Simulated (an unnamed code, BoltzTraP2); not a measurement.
# RbAgH2 (invented, alpha-NaFeO2 type): band edges, effective masses and transport, part 4 of 4

Aim: where do the bands of RbAgH2 (invented, alpha-NaFeO2 type) have their extrema, how heavy are electrons and holes, and what Seebeck coefficient follows?

unnamed code; DFT PBE, scalar-relativistic, plane waves, PAW.

So far, hole density-of-states mass at 300 K (m_e): step 10 (transport from the interpolated bands) 5.24.

## 11. BoltzTraP2

BoltzTraP2 reads the same dense bands, as an independent check.

This step: DFT PBE, scalar-relativistic, plane waves, PAW; rigid bands, constant relaxation time (BoltzTraP2 26.3.1).

Launch:

```bash
> btp2 -vv -n 2 interpolate -m 10 -e -0.1 -E 0.1 boltztrap.boltztrap
> btp2 -vv -n 2 integrate interpolation.bt2 200:900:200
```

Numbers of over 12 decimals in the logs are rounded to 6 here.

The program printed:

```text
[... loader messages cut ...]
INFO    │ successfully loaded a VASP calculation
INFO    │ Fermi energy: 0.309192
INFO    │ Number of independent second-order linear response tensors: 2
INFO    │ Nvalence (before BANDANA) = 30.0
INFO    │ BANDANA output
INFO    │ 13 0.170009 0.258720 True
INFO    │ 14 0.171302 0.286681 True
INFO    │ 15 0.331702 0.415101 True
INFO    │ 16 0.365689 0.506129 True
INFO    │ 17 0.398450 0.522305 True
INFO    │ Nvalence (after BANDANA chops off low and high lying bands) = 4.0
INFO    │ there are 580 irreducible k points in the input
INFO    │ 5800 irreducible k points have been requested
INFO    │ 12 unique rotations
INFO    │ 69600 total k points in the sphere
INFO    │ 6044 irreducible k points have been generated
INFO    │ the interpolation took 1.89 s
INFO    │ about to save the results to <dir>
INFO    │ saving the results took 0.173 s
INFO    │ successfully loaded a BT2 calculation
INFO    │ Fermi energy: 0.309192
INFO    │ sucessfully loaded interpolation.bt2
INFO    │ rebuilding the bands took 1.1 s
INFO    │ computing the DOS took 0.712 s
INFO    │ smoothing the DOS took 0.000803 s
INFO    │ Temperatures: [200. 400. 600. 800.]
INFO    │ Fermi level from DFT: 0.309192
INFO    │ Refined Fermi level: 0.309160
INFO    │ Intrinsic chemical potential for each T: [0.30915963 0.30915963 0.30915963 0.30915963]
INFO    │ Chemical potentials: [0.19303289 0.19334932 0.19366574 0.19398216 0.19429858 0.194615
INFO    │  ...
INFO    │ computing the FD moments took 0.403 s
INFO    │ trace output file: interpolation.trace
INFO    │ conductivity/seebeck output file: interpolation.condtens
INFO    │ Hall coefficient output file: interpolation.halltens
INFO    │ JSON output file: interpolation.btj
```

Elapsed: 7.9 s, on 2 threads of Arm Neoverse V2, shared host; peak memory 0.77 GiB.

Resolved: 1.6 or more steps of the interpolation mesh to the thermal or Fermi wavevector, and some 400 points in the thermal shell; interpolated between the rows of .condtens and .halltens to the stated doping; y agrees with x. Transport, by row, the first 40 of 48 rows:

| T (K) | doping (cm^-3, + holes) | mu - E_VBM (eV) | S x (uV/K) | S z (uV/K) | sigma/tau x (1/(Ω m s)) | sigma/tau z (1/(Ω m s)) | kappa_e/tau x (W/(m K s)) | kappa_e/tau z (W/(m K s)) | R_H xyz, B along z (cm³/C) | resolved by the mesh |
| --- | --- | --- | --- | --- | --- | --- | --- | --- | --- | --- |
| 200 | -1.00e21 | 1.347 | -60.1 | -43.9 | 5.77e19 | 2.10e19 | 2.61e14 | 9.62e13 | -0.00609 | yes |
| 200 | -3.00e20 | 1.276 | -114.9 | -90.7 | 1.63e19 | 8.27e18 | 7.68e13 | 3.40e13 | -0.02 | yes |
| 200 | -1.00e20 | 1.236 | -181.8 | -165.5 | 5.25e18 | 2.96e18 | 2.27e13 | 1.07e13 | -0.06 | yes |
| 200 | -3.00e19 | 1.208 | -277.1 | -263.3 | 1.56e18 | 9.07e17 | 6.27e12 | 3.04e12 | -0.2 | yes |
| 200 | -1.00e19 | 1.187 | -369.6 | -356.5 | 5.20e17 | 3.04e17 | 2.04e12 | 9.93e11 | -0.6 | yes |
| 200 | -1.00e18 | 1.146 | -567 | -554.2 | 5.20e16 | 3.05e16 | 2.01e11 | 9.82e10 | -6 | yes |
| 200 | 1.00e18 | 0.088 | 642.1 | 657.2 | 5.29e16 | 2.98e16 | 1.86e11 | 1.14e11 | 3.16 | yes |
| 200 | 1.00e19 | 0.048 | 444.2 | 459.3 | 5.28e17 | 2.99e17 | 1.86e12 | 1.15e12 | 0.315 | yes |
| 200 | 3.00e19 | 0.0283 | 350.7 | 365.6 | 1.58e18 | 8.98e17 | 5.61e12 | 3.47e12 | 0.104 | yes |
| 200 | 1.00e20 | 0.0048 | 250.8 | 265.4 | 5.21e18 | 3.01e18 | 1.88e13 | 1.18e13 | 0.0306 | yes |
| 200 | 3.00e20 | -0.0215 | 166.5 | 180.5 | 1.52e19 | 9.12e18 | 5.71e13 | 3.62e13 | 0.00956 | no |
| 200 | 1.00e21 | -0.0647 | 88.2 | 99.2 | 4.65e19 | 3.09e19 | 1.86e14 | 1.23e14 | 0.00238 | yes |
| 400 | -1.00e21 | 1.34 | -105.9 | -85.4 | 5.69e19 | 2.02e19 | 4.58e14 | 1.67e14 | -0.00603 | yes |
| 400 | -3.00e20 | 1.258 | -188.8 | -158.5 | 1.67e19 | 7.29e18 | 1.34e14 | 5.29e13 | -0.0201 | yes |
| 400 | -1.00e20 | 1.206 | -273.8 | -243.2 | 5.49e18 | 2.59e18 | 4.39e13 | 1.75e13 | -0.0602 | yes |
| 400 | -3.00e19 | 1.16 | -373.7 | -343.7 | 1.64e18 | 7.95e17 | 1.30e13 | 5.19e12 | -0.201 | yes |
| 400 | -1.00e19 | 1.12 | -467.3 | -437.4 | 5.44e17 | 2.66e17 | 4.32e12 | 1.72e12 | -0.602 | yes |
| 400 | -1.00e18 | 1.04 | -665.2 | -635.4 | 5.44e16 | 2.67e16 | 4.30e11 | 1.72e11 | -6.02 | yes |
| 400 | 1.00e18 | 0.2117 | 725.2 | 737.7 | 4.71e16 | 2.99e16 | 2.87e11 | 1.82e11 | 2.68 | yes |
| 400 | 1.00e19 | 0.1321 | 527 | 539.4 | 4.70e17 | 2.99e17 | 2.88e12 | 1.83e12 | 0.268 | yes |
| 400 | 3.00e19 | 0.0937 | 432.6 | 444.9 | 1.41e18 | 8.98e17 | 8.64e12 | 5.48e12 | 0.0889 | yes |
| 400 | 1.00e20 | 0.0504 | 329.9 | 341.8 | 4.66e18 | 2.99e18 | 2.88e13 | 1.83e13 | 0.0263 | yes |
| 400 | 3.00e20 | 0.0073 | 238.1 | 249 | 1.37e19 | 8.97e18 | 8.66e13 | 5.51e13 | 0.00849 | yes |
| 400 | 1.00e21 | -0.052 | 142.8 | 149.7 | 4.32e19 | 2.95e19 | 2.90e14 | 1.86e14 | 0.00231 | yes |
| 600 | -1.00e21 | 1.327 | -140 | -121.5 | 5.55e19 | 1.91e19 | 6.13e14 | 2.24e14 | -0.006 | yes |
| 600 | -3.00e20 | 1.23 | -233 | -205.5 | 1.67e19 | 6.56e18 | 1.80e14 | 6.86e13 | -0.02 | yes |
| 600 | -1.00e20 | 1.163 | -323.5 | -294 | 5.53e18 | 2.29e18 | 5.95e13 | 2.29e13 | -0.0601 | yes |
| 600 | -3.00e19 | 1.097 | -425.6 | -395.5 | 1.66e18 | 6.98e17 | 1.78e13 | 6.85e12 | -0.201 | yes |
| 600 | -1.00e19 | 1.039 | -519.8 | -489.6 | 5.52e17 | 2.34e17 | 5.93e12 | 2.28e12 | -0.602 | yes |
| 600 | -1.00e18 | 0.9193 | -718 | -687.7 | 5.52e16 | 2.34e16 | 5.91e11 | 2.27e11 | -6.02 | yes |
| 600 | 1.00e18 | 0.3478 | 766.4 | 771.5 | 4.31e16 | 2.86e16 | 3.57e11 | 2.11e11 | 2.43 | yes |
| 600 | 1.00e19 | 0.2286 | 568.1 | 573.1 | 4.30e17 | 2.86e17 | 3.57e12 | 2.11e12 | 0.243 | yes |
| 600 | 3.00e19 | 0.1713 | 473.5 | 478.5 | 1.29e18 | 8.57e17 | 1.07e13 | 6.33e12 | 0.0807 | yes |
| 600 | 1.00e20 | 0.1075 | 370.2 | 374.8 | 4.28e18 | 2.85e18 | 3.58e13 | 2.11e13 | 0.024 | yes |
| 600 | 3.00e20 | 0.0462 | 276.6 | 280.3 | 1.27e19 | 8.51e18 | 1.08e14 | 6.34e13 | 0.00782 | yes |
| 600 | 1.00e21 | -0.032 | 176.4 | 176.7 | 4.04e19 | 2.77e19 | 3.63e14 | 2.13e14 | 0.00219 | yes |
| 800 | -1.00e21 | 1.309 | -166 | -151.4 | 5.37e19 | 1.82e19 | 7.33e14 | 2.69e14 | -0.00595 | yes |
| 800 | -3.00e20 | 1.196 | -263.3 | -241.2 | 1.64e19 | 6.02e18 | 2.17e14 | 8.20e13 | -0.0199 | yes |
| 800 | -1.00e20 | 1.111 | -355.8 | -331.5 | 5.46e18 | 2.08e18 | 7.19e13 | 2.74e13 | -0.0598 | yes |
| 800 | -3.00e19 | 1.024 | -458.8 | -433.7 | 1.64e18 | 6.30e17 | 2.16e13 | 8.25e12 | -0.2 | yes |

Where its mesh resolves the carriers it lies within 1 µV/K of the own sums, in the mean over directions.

## 12. Results

```
gap                                                      : 1.221 eV, indirect
valence-band maximum                                     : k = (0.18, 0.4, 0.69)
conduction-band minimum                                  : k = (0.13, 0.59, 0.59)
electron masses (mₑ)                                     : 0.317, 0.682, 4.18
electron valleys                                         : 6
hole masses (mₑ)                                         : 0.285, 0.626, 11.9
hole valleys                                             : 12
Seebeck coefficient at 300 K, n-type 1e19 cm⁻³ (x, y, z) : -427, -427, -403 µV/K
Seebeck coefficient at 300 K, p-type 1e19 cm⁻³ (x, y, z) : 495, 495, 510 µV/K
```

In words: RbAgH2 (invented, alpha-NaFeO2 type) has an indirect gap of 1.22 eV at this level, from k = (0.18, 0.4, 0.69) to k = (0.13, 0.59, 0.59), with conductivity masses of 0.62 mₑ (from the curvature) for electrons and 0.58 mₑ for holes. The conduction valley is strongly anisotropic: its heaviest mass is 13 times its lightest. A second conduction valley lies only 0.005 eV higher, about kT at 300 K or less and within the error of the functional, so it shares the electrons and the place of the minimum is not settled. At 1e20 cm⁻³ and 300 K the power factor over τ is larger for holes, by a factor of 1.6; equal relaxation times are assumed, which favours heavy bands. At low doping and high temperature, carriers excited across this gap cut the Seebeck coefficient and raise the Lorenz number. BoltzTraP2 and the finer own interpolation differ by 0 µV/K in the median over 12 shared points, 0 at most. Between 1e17 and 1e18 cm⁻³ the Seebeck coefficient of holes falls by 198 µV/K, the (k/e) ln 10 = 198 µV/K a decade of a non-degenerate gas. Semilocal functionals usually give gaps that are too small, and light masses that are too light along with them. Spin–orbit coupling is left out, which can shift and split bands of the heavier elements. The structure was built on a prototype and is not known to exist; its stability against other structures was not tested. The strained cells run in the unnamed code gave a negative elastic constant or turned metallic, so no strain derivatives are taken from them. A zone-centre mode is imaginary: this structure is unstable and would distort. An elastic constant combination is negative: this structure is mechanically unstable.

[Launcher and loader lines and one remark on files are left out of these logs.]

[Logs are printed without paths, hosts, clocks, repeated set-up lines and the standing remarks that a program may print on its own settings, such as how far it seeks lower states.]

[Hosts, paths, dates, database ids (printed as entryN), source tags and the programs' standing remarks are cut or masked in the printed files.]
